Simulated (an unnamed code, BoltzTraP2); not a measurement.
**Mg2SO (invented, alpha-NaFeO2 type): deformation potentials from strained cells**

What does a small strain do to the gap and valleys of Mg2SO (invented, alpha-NaFeO2 type)? The cell was relaxed beforehand at this level; its volume lies 6.2 % over that of the starting entry.

Program: the unnamed code. Level of theory: DFT PBE, scalar-relativistic, plane waves, PAW. Results are calculated unless marked as measured.

## (1) Set-up

Symmetry: R-3m, No. 166, trigonal system. The conventional cell has a = 3.366 Å, b = 3.366 Å, c = 16.638 Å, α = 90.00°, β = 90.00°, γ = 120.00°. Nearest to O lie 6 Mg at 2.28 Å. S has 6 Mg at 2.50 Å nearest. Nearest to Mg lie 3 O at 2.28 Å and 3 S at 2.50 Å. Farther neighbours and most contacts between anions are not listed.

## (2) Tighter thresholds

The runs that follow take small differences, which need a base closer to rest than an ordinary relaxation gives.

The input, input.yaml:

```yaml
crystal:
  lattice:
    - [1.6831351481, 0.9717585308, 5.5460111718]
    - [-1.6831351481, 0.9717585308, 5.5460111718]
    - [0.0, -1.9435170617, 5.5460111717]
  atoms:
    - { symbol: O, position: [1.0, 0.0, 0.0] }
    - { symbol: S, position: [0.5, 0.5, 0.5] }
    - { symbol: Mg, position: [0.2614700829, 0.2614700829, 0.2614700829] }
    - { symbol: Mg, position: [0.7385299171, 0.7385299171, 0.7385299171] }
kpoints:
  mp_grid: { grid: [9, 9, 9] }
hamiltonian:
  xc: pbe
scf:
  occupations: { method: fixed }
output:
  forces: true
  stress: true
  eigenvalues: true
relax:
  adjacent_minimum: "off"
  f_tol: 0.001
  max_steps: 60
  cell: { stress_tol: 0.01 }
```

On the command line:

```sh
> dft run input.yaml --threads 2 --pin off --max-ram 5120MiB --backend cpu --events-out ev --progress --plain --runs-dir out
```

Numbers of over 12 decimals in the logs are rounded to 6 here.

The program printed:

```text
[...]
cell:  # Å, volume = 54.4308 Å³
    - [1.683092, 0.971733, 5.546753]
    - [-1.683092, 0.971733, 5.546753]
    - [0, -1.943467, 5.546753]
  atoms:
    - { symbol: O, position: [1.0, 5.551115123125783e-17, 5.551115123125783e-17] }
    - { symbol: S, position: [0.500000, 0.500000, 0.500000] }
    - { symbol: Mg, position: [0.261471, 0.261471, 0.261471] }
    - { symbol: Mg, position: [0.738529, 0.738529, 0.738529] }
[key lines of the parts left out:]
SCF converged after 6 iterations
Free energy (F): -5321.980665 eV
Fermi energy:    8.215284 eV
P = ⅓ Tr σ = 0.0012 GPa (0.012 kbar)
```

Wall time 4.6 s (2 threads of Intel Xeon 6975P-C (Granite Rapids), shared host); peak memory 0.44 GiB.

Little changed from the start: no atom moved by 0.005 Å and no cell edge by 0.1 %.

Numbers from this step:

| Item | Value |
| --- | --- |
| free energy | -5321.9807 eV |
| pressure | 0.001169 GPa |
| energy per atom | -1330.4952 eV |
| volume per atom | 13.61 Å³ |
| VBM k | 0, 0, 0 |
| CBM k | 0, 0, 0 |
| gap on the ground-state mesh | 0.9519 eV |
| direct gap on the ground-state mesh | 0.9519 eV |

## (3) Effective masses

Central differences along 13 directions give the curvature at each extremum. Two step lengths are used, which the caption names.

The input, input.yaml:

```yaml
crystal:
  lattice:
    - [1.683091533, 0.9717333496, 5.546753128]
    - [-1.683091533, 0.9717333496, 5.546753128]
    - [0.0, -1.9434666994, 5.5467531279]
  atoms:
    - { symbol: O, position: [1.0, 0.0, 0.0] }
    - { symbol: S, position: [0.5, 0.5, 0.5] }
    - { symbol: Mg, position: [0.2614709177, 0.2614709177, 0.2614709177] }
    - { symbol: Mg, position: [0.7385290823, 0.7385290823, 0.7385290823] }
kpoints:
  mp_grid: { grid: [9, 9, 9] }
hamiltonian:
  xc: pbe
scf:
  occupations: { method: gaussian, width: 0.01 }
  n_extra_bands: 10
output:
  eigenvalues: true
  eigenstates:
    kpoints:
      - [0.0, 0.0, 0.0]
      - [0.002142979, -0.002142979, 0.0]
      - [0.001237249, 0.001237249, -0.002474499]
      - [0.007062345, 0.007062345, 0.007062345]
      - [0.002390182, -0.000640447, -0.001749735]
      - [0.000640447, -0.002390182, 0.001749735]
      - [0.006509147, 0.003478518, 0.004993832]
      - [-0.003478518, -0.006509147, -0.004993832]
      [... 98 more points cut here ...]
checkpoint:
  read: start.run
  write: ck
  compress: false
  write_wavefunctions: false
  write_every: 100000
```

The program printed:

```text
Warning: checkpoint.read: basis.xc_grid differs: saved 2, current 1 (points along each axis for each point of the dense box; where the key is left out runs that use forces, runs that use the stress, dielectric runs by a finite field, finite-displacement phonons, runs of phonons.displacement_patterns under a GGA or a meta-GGA, phonons by method: dfpt, dielectric runs by the response, runs on support functions, runs on [...]
[...]
--- Band table (eV; the first three rows and the last of 85) ---
  k-point 0: bands = [... 12 lower, 5.3377, 6.6240, 8.2153, 8.2153, 9.1672, 14.0766, 16.4832, 16.4832, ... 6 higher]
  k-point 1: bands = [... 12 lower, 5.2793, 6.5453, 7.3466, 8.0300, 9.7654, 14.7570, 15.8535, 16.6193, ... 6 higher]
  k-point 2: bands = [... 12 lower, 5.1369, 5.7197, 6.3138, 7.6174, 10.9654, 14.1897, 14.9897, 16.9078, ... 6 higher]
  k-point 84: bands = [... 12 lower, 5.2583, 5.2888, 7.4142, 7.9970, 11.5151, 14.2275, 14.8890, 16.2260, ... 6 higher]
[key lines of the parts left out:]
SCF converged after 7 iterations
Free energy (F): -5321.980695 eV
Fermi energy:    8.691315 eV
```

The job ended after 2.4 s (2 threads; peak memory 0.42 GiB; 4.5 s of CPU time).

Numbers from this step:

```yaml
gap: 0.9519 eV
least_direct_gap_at_the_extrema: 0.9519 eV
```

Principal masses from central differences at 0.008 and 0.03 1/Å; none where several bands meet, where no mass tensor could be fitted or where the gap at the point is too small for a parabola. Band extrema:

| band | point | k1 | k2 | k3 | valleys in the zone | degeneracy | E - E_VBM (eV) | direct gap there (eV) | m1 (m_e) | m2 (m_e) | m3 (m_e) | DOS mass of one valley (m_e) | conductivity mass (m_e) | non-parabolicity (1/eV) |
| --- | --- | --- | --- | --- | --- | --- | --- | --- | --- | --- | --- | --- | --- | --- |
| conduction | Γ | 0 | 0 | 0 | 1 | 1 | 0.9519 | 0.9519 | 0.211 | 0.303 | 0.303 | 0.268 | 0.264 | - |
| valence | Γ | 0 | 0 | 0 | 1 | 2 | 0 | 0.9519 | - | - | - | - | - | - |

The refined gap is 0.952 eV, within a few meV of the value on the ground-state mesh.

## (4) Strained cell: uniform, +0.5 %

Uniform scaling of the cell gives the volume potentials and the stiffness against it.

The cell differs from the one that the last finished run ended in (a 5.877 → 5.907 Å, b 5.877 → 5.907 Å, c 5.877 → 5.907 Å).

The input, input.yaml:

```yaml
crystal:
  lattice:
    - [1.6915069907, 0.9765920163, 5.5744868936]
    - [-1.6915069907, 0.9765920163, 5.5744868936]
    - [0.0, -1.9531840329, 5.5744868936]
  atoms:
    - { symbol: O, position: [1.0, 0.0, 0.0] }
    - { symbol: S, position: [0.5, 0.5, 0.5] }
    - { symbol: Mg, position: [0.2614709177, 0.2614709177, 0.2614709177] }
    - { symbol: Mg, position: [0.7385290823, 0.7385290823, 0.7385290823] }
kpoints:
  mp_grid: { grid: [9, 9, 9] }
hamiltonian:
  xc: pbe
scf:
  occupations: { method: gaussian, width: 0.01 }
  n_extra_bands: 8
output:
  forces: true
  stress: true
  eigenvalues: true
  eigenstates: { kpoints: [[0.0, 0.0, 0.0], [0.0, 0.0, 0.0]] }
  write_potential: true
  volumetric_format: npy
relax:
  adjacent_minimum: "off"
  f_tol: 0.002
  max_steps: 30
```

The program printed:

```text
[...]
--- Relaxed structure (3 steps of the walk, 3 accepted, 0 SCFs on fresh bases) ---
  F+E_penalty+E_count = -5321.97699677 eV   max|allowed force component| = 4.065e-7 eV/Å
  atoms:
    - { symbol: O, position: [1.0, -5.551115123125783e-17, 5.551115123125783e-17] }
    - { symbol: S, position: [0.5, 0.5, 0.500000] }
    - { symbol: Mg, position: [0.261363, 0.261363, 0.261363] }
    - { symbol: Mg, position: [0.738637, 0.738637, 0.738637] }
[key lines of the parts left out:]
SCF converged after 7 iterations
Free energy (F): -5321.976997 eV
Fermi energy:    8.470633 eV
P = ⅓ Tr σ = -1.4120 GPa (-14.120 kbar)
```

It took 4.4 s on 2 threads; peak memory 0.46 GiB; 8.4 s of CPU time.

No atom moved by 0.005 Å in the relaxation.

From the run's Fermi level; bands 1 to 16 are filled. Levels at the listed points:

| k1 | k2 | k3 | band 14 (eV) | band 15 (eV) | band 16 (eV) | band 17 (eV) | band 18 (eV) | band 19 (eV) |
| --- | --- | --- | --- | --- | --- | --- | --- | --- |
| 0 | 0 | 0 | -2.01 | -0.4632 | -0.4632 | 0.4632 | 5.333 | 7.791 |
| 0 | 0 | 0 | -2.01 | -0.4632 | -0.4632 | 0.4632 | 5.333 | 7.791 |

The pressure is -1.41 GPa.

## (5) Strained cell: uniform, -0.5 %

The opposite sign, so that central differences cancel the even orders.

The cell differs from the one that the last finished run ended in (a 5.907 → 5.848 Å, b 5.907 → 5.848 Å, c 5.907 → 5.848 Å).

input.yaml, as its differences from that of step 4:

```diff
@@ -2,5 +2,5 @@
   lattice:
-    - [1.6915069907, 0.9765920163, 5.5744868936]
-    - [-1.6915069907, 0.9765920163, 5.5744868936]
-    - [0.0, -1.9531840329, 5.5744868936]
+    - [1.6746760754, 0.9668746828, 5.5190193624]
+    - [-1.6746760754, 0.9668746828, 5.5190193624]
+    - [0.0, -1.9337493659, 5.5190193623]
   atoms:
```

The program printed:

```text
[...]
Crystal: 4 atoms, lattice volume = 53.618 Å³
Basis set: ecut = 420 eV, 1075 PW (Γ), FFT grids on a1−a2, a2, −a2+a3, exchange–correlation on 48×80×48 points (8 copies of the dense FFT grid, shifted against one another)
Bands: 24, of which v1, the nominal top of the filled ones, is band 16 counted from 1 (15 counted from 0)
Symmetry: 12 space group operations
[...]
--- Relaxed structure (2 steps of the walk, 2 accepted, 0 SCFs on fresh bases) ---
  F+E_penalty+E_count = -5321.97687917 eV   max|allowed force component| = 4.170e-4 eV/Å
  atoms:
    - { symbol: O, position: [1.0, -5.551115123125783e-17, 0.0] }
    - { symbol: S, position: [0.500000, 0.500000, 0.5] }
    - { symbol: Mg, position: [0.261580, 0.261580, 0.261580] }
    - { symbol: Mg, position: [0.738420, 0.738420, 0.738420] }
[key lines of the parts left out:]
SCF converged after 6 iterations
Free energy (F): -5321.976879 eV
Fermi energy:    8.916279 eV
P = ⅓ Tr σ = 1.5099 GPa (15.099 kbar)
```

Run time: 3 s. Hardware: 2 threads; peak memory 0.45 GiB; 5.7 s of CPU time.

No atom moved by 0.005 Å in the relaxation.

From the run's Fermi level; bands 1 to 16 are filled. Levels at the listed points:

| k1 | k2 | k3 | band 14 (eV) | band 15 (eV) | band 16 (eV) | band 17 (eV) | band 18 (eV) | band 19 (eV) |
| --- | --- | --- | --- | --- | --- | --- | --- | --- |
| 0 | 0 | 0 | -2.125 | -0.4888 | -0.4888 | 0.4887 | 5.439 | 7.792 |
| 0 | 0 | 0 | -2.125 | -0.4888 | -0.4888 | 0.4887 | 5.439 | 7.792 |

The pressure is 1.51 GPa.

## (6) Strained cell: along x, +0.5 %

A stretch along x gives the potentials and stresses for that axis.

input.yaml, as its differences from that of step 5:

```diff
@@ -2,5 +2,5 @@
   lattice:
-    - [1.6746760754, 0.9668746828, 5.5190193624]
-    - [-1.6746760754, 0.9668746828, 5.5190193624]
-    - [0.0, -1.9337493659, 5.5190193623]
+    - [1.6915069907, 0.9717333496, 5.546753128]
+    - [-1.6915069907, 0.9717333496, 5.546753128]
+    - [0.0, -1.9434666994, 5.5467531279]
   atoms:
```

The program printed:

```text
[...]
Crystal: 4 atoms, lattice volume = 54.703 Å³
Basis set: ecut = 420 eV, 1075 PW (Γ), FFT grids on a1−a2, a2, −a2+a3, exchange–correlation on 48×80×48 points (8 copies of the dense FFT grid, shifted against one another)
Bands: 24, of which v1, the nominal top of the filled ones, is band 16 counted from 1 (15 counted from 0)
Symmetry: 4 space group operations
[...]
--- Relaxed structure (4 steps of the walk, 4 accepted, 0 SCFs on fresh bases) ---
  F+E_penalty+E_count = -5321.97997021 eV   max|allowed force component| = 8.183e-5 eV/Å
  atoms:
    - { symbol: O, position: [1.000000, -5.551115123125783e-17, 0.0] }
    - { symbol: S, position: [0.5, 0.5, 0.500000] }
    - { symbol: Mg, position: [0.260359, 0.260359, 0.263585] }
    - { symbol: Mg, position: [0.739641, 0.739641, 0.736415] }
[key lines of the parts left out:]
SCF converged after 6 iterations
Free energy (F): -5321.979970 eV
Fermi energy:    8.620458 eV
P = ⅓ Tr σ = -0.4729 GPa (-4.729 kbar)
```

Elapsed: 13 s, on 2 threads; peak memory 0.54 GiB; 25 s of CPU time.

Step by step:

```csv
step,energy less that of the first step (eV),largest force component (eV/Å)
1,0.0000,0.0234
2,-0.0001,0.0173
3,-0.0001,0.0046
4,-0.0002,0.0001
```

The run keeps the 4 symmetry operations that it works with, so distortions that break them were not tested.

The relaxed structure:

```cif
data_structure
_symmetry_space_group_name_H-M 'P 1'
_symmetry_Int_Tables_number 1
_cell_length_a 5.8798
_cell_length_b 5.8798
_cell_length_c 5.8774
_cell_angle_alpha 33.317
_cell_angle_beta 33.317
_cell_angle_gamma 33.438
_cell_volume 54.70
loop_
_atom_site_label
_atom_site_type_symbol
_atom_site_fract_x
_atom_site_fract_y
_atom_site_fract_z
_atom_site_occupancy
O1 O 0.00000 0.00000 0.00000 1
S2 S 0.50000 0.50000 0.50000 1
Mg3 Mg 0.26036 0.26036 0.26359 1
Mg4 Mg 0.73964 0.73964 0.73641 1
```

From the run's Fermi level; bands 1 to 16 are filled. Levels at the listed points:

```
k1  k2  k3  band 14 (eV)  band 15 (eV)  band 16 (eV)  band 17 (eV)  band 18 (eV)  band 19 (eV)
 0   0   0        -2.037       -0.5145       -0.4696        0.4696         5.342         7.731
 0   0   0        -2.037       -0.5145       -0.4696        0.4696         5.342         7.731
```

First to last step the energy falls by 0.000 eV; the largest move, 0.006 Å, is that of Mg4 and 1 other atom alike.

## (7) Strained cell: along x, -0.5 %

The same strain reversed: the difference of the two runs gives the linear term.

input.yaml, as its differences from that of step 6:

```diff
@@ -2,4 +2,4 @@
   lattice:
-    - [1.6915069907, 0.9717333496, 5.546753128]
-    - [-1.6915069907, 0.9717333496, 5.546753128]
+    - [1.6746760754, 0.9717333496, 5.546753128]
+    - [-1.6746760754, 0.9717333496, 5.546753128]
     - [0.0, -1.9434666994, 5.5467531279]
```

The program printed:

```text
[...]
Crystal: 4 atoms, lattice volume = 54.159 Å³
Basis set: ecut = 420 eV, 1075 PW (Γ), FFT grids on a1−a2, a2, −a2+a3, exchange–correlation on 48×80×48 points (8 copies of the dense FFT grid, shifted against one another)
Bands: 24, of which v1, the nominal top of the filled ones, is band 16 counted from 1 (15 counted from 0)
Symmetry: 4 space group operations
[...]
--- Relaxed structure (4 steps of the walk, 4 accepted, 0 SCFs on fresh bases) ---
  F+E_penalty+E_count = -5321.97997131 eV   max|allowed force component| = 1.345e-4 eV/Å
  atoms:
    - { symbol: O, position: [1.0, 1.1102230246251565e-16, 0.0] }
    - { symbol: S, position: [0.5, 0.5, 0.5] }
    - { symbol: Mg, position: [0.262555, 0.262555, 0.259403] }
    - { symbol: Mg, position: [0.737445, 0.737445, 0.740597] }
[key lines of the parts left out:]
SCF converged after 6 iterations
Free energy (F): -5321.979971 eV
Fermi energy:    8.785620 eV
P = ⅓ Tr σ = 0.4927 GPa (4.927 kbar)
```

Run time: 12 s. Hardware: 2 threads; peak memory 0.55 GiB; 24 s of CPU time.

The steps of the relaxation:

| step | energy less that of the first step (eV) | largest force component (eV/Å) |
| --- | --- | --- |
| 1 | 0.0000 | 0.0235 |
| 2 | -0.0001 | 0.0175 |
| 3 | -0.0001 | 0.0059 |
| 4 | -0.0001 | 0.0001 |

Forces are held to the 4 operations that the run works with; a distortion that breaks them can't arise in this run.

Final coordinates:

```xyz
4
Lattice="1.6747 0.9717 5.5468 -1.6747 0.9717 5.5468 0.0000 -1.9435 5.5468" Properties=species:S:1:pos:R:3 pbc="T T T"
O     1.6747    0.9717    5.5468
S     0.0000    0.0000    8.3201
Mg    0.0000    0.0061    4.3515
Mg    0.0000   -0.0061   12.2888
```

From the run's Fermi level; bands 1 to 16 are filled. Levels at the listed points:

| k1 | k2 | k3 | band 14 (eV) | band 15 (eV) | band 16 (eV) | band 17 (eV) | band 18 (eV) | band 19 (eV) |
| --- | --- | --- | --- | --- | --- | --- | --- | --- |
| 0 | 0 | 0 | -2.12 | -0.5055 | -0.4595 | 0.4595 | 5.404 | 7.76 |
| 0 | 0 | 0 | -2.12 | -0.5055 | -0.4595 | 0.4595 | 5.404 | 7.76 |

[end of part 1 of 2]

[Launcher and loader lines and one remark on files are left out of these logs.]

[Logs are printed without paths, hosts, clocks, repeated set-up lines and the standing remarks that a program may print on its own settings, such as how far it seeks lower states.]

[Hosts, paths, dates, database ids (printed as entryN), source tags and the programs' standing remarks are cut or masked in the printed files.]
